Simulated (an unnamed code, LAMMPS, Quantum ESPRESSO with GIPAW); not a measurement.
# Separating shift and quadrupolar coupling in 17O MQMAS of a model phosphate glass

The model is a phosphate glass of 33 atoms, P6Li8O19, relaxed by DFT; shifts by GIPAW (PBE, against liquid water), field gradients by PAW. The triple-quantum MAS spectrum is simulated at 18.8 T (108.6 MHz, spin 5/2), sheared, with both axes in ppm so that δ_F1 = δ_iso − (10/17) δ_QIS and the centre of gravity δ_F2 = δ_iso + δ_QIS.

| ridge | atoms | δ_F1 (ppm) | δ_F2 (ppm) |
| --- | --- | --- | --- |
| 1 | 1 | 147.54 | 81.47 |
| 2 | 1 | 144.69 | 83.93 |
| 3 | 1 | 134.41 | 68.35 |
| 4 | 1 | 130.75 | 51.14 |
| 5 | 1 | 128.50 | 64.01 |
| 6 | 1 | 105.40 | 83.28 |
| 7 | 1 | 97.17 | 72.41 |
| 8 | 1 | 94.93 | 68.90 |
| 9 | 1 | 94.77 | 67.30 |
| 10 | 1 | 94.07 | 65.51 |
| 11 | 1 | 93.88 | 70.12 |
| 12 | 1 | 90.88 | 60.85 |
| 13 | 1 | 90.11 | 60.97 |
| 14 | 1 | 89.02 | 63.15 |
| 15 | 1 | 88.49 | 58.72 |
| 16 | 1 | 87.46 | 57.87 |
| 17 | 1 | 85.61 | 60.94 |
| 18 | 1 | 84.59 | 55.11 |
| 19 | 1 | 84.25 | 55.39 |

Q: What are the isotropic shift and the quadrupolar product behind each ridge?

δ_iso = (17 δ_F1 + 10 δ_F2) / 27 and δ_QIS = (17/27)(δ_F2 − δ_F1) = −6000 (P_Q/ν0)² ppm, with P_Q = |C_Q| (1 + η²/3)^½.

| ridge | δ_iso (ppm) | P_Q (MHz) | surroundings in the model | mean bond (Å) | bridge angle (°) |
| --- | --- | --- | --- | --- | --- |
| 1 | 123.1 | 9.04 | bridging P-O-P | 1.643 | 132 |
| 2 | 122.2 | 8.67 | bridging P-O-P | 1.636 | 132 |
| 3 | 109.9 | 9.04 | bridging P-O-P | 1.627 | 137 |
| 4 | 101.3 | 9.92 | bridging P-O-P | 1.613 | 161 |
| 5 | 104.6 | 8.93 | bridging P-O-P | 1.622 | 144 |
| 6 | 97.2 | 5.23 | non-bridging P-O | 1.480 | - |
| 7 | 88.0 | 5.53 | non-bridging P-O | 1.507 | - |
| 8 | 85.3 | 5.67 | non-bridging P-O | 1.518 | - |
| 9 | 84.6 | 5.83 | non-bridging P-O | 1.522 | - |
| 10 | 83.5 | 5.94 | non-bridging P-O | 1.535 | - |
| 11 | 85.1 | 5.42 | non-bridging P-O | 1.512 | - |
| 12 | 79.8 | 6.09 | non-bridging P-O | 1.530 | - |
| 13 | 79.3 | 6.00 | non-bridging P-O | 1.541 | - |
| 14 | 79.4 | 5.66 | non-bridging P-O | 1.502 | - |
| 15 | 77.5 | 6.07 | non-bridging P-O | 1.540 | - |
| 16 | 76.5 | 6.05 | non-bridging P-O | 1.505 | - |
| 17 | 76.5 | 5.52 | non-bridging P-O | 1.503 | - |
| 18 | 73.7 | 6.04 | non-bridging P-O | 1.512 | - |
| 19 | 73.6 | 5.97 | non-bridging P-O | 1.505 | - |

The last columns come from the model and can't be read from the spectrum alone. Sites with P_Q over about 8 MHz are hard to excite and would be weak in a measured spectrum. By surroundings the 17O shifts are bridging P-O-P: 101.3 to 123.1; non-bridging P-O: 73.6 to 97.2 ppm. A cell this small, quenched at 20 K/ps, samples local units but gives no reliable shares of them. In tests on four oxide crystals this set-up gave field gradients 4 to 9 % above those of a second PAW code at oxygen, and 6 % below at Al in corundum. The k mesh (2×2×2, shifted) is coarse and was not converged for this cell. The reference line of 17O has a scatter of 5.0 ppm.

Wall times in the study that this comes from, which may hold more runs than are used here (PBE, Li8P6O19, 33 atoms, k-mesh 2×2×2), on shared hosts:

| program | run | cutoff | hardware | wall time |
| --- | --- | --- | --- | --- |
| unnamed code | SCF and fields at the nuclei | 420 eV | 4 threads of Arm Neoverse V1 | 14 s |

Each time is that of one step. Some steps read the files of earlier runs, which need not all be listed here.

[Hosts, paths, dates, database ids (printed as entryN), source tags and the programs' standing remarks are cut or masked in the printed files.]

[Where a shifted k mesh is named, it is that of the shielding runs; field gradients and relaxations by the unnamed code can have run on the unshifted mesh.]

[This study's Quantum ESPRESSO runs used a patched development version (8.0dev).]
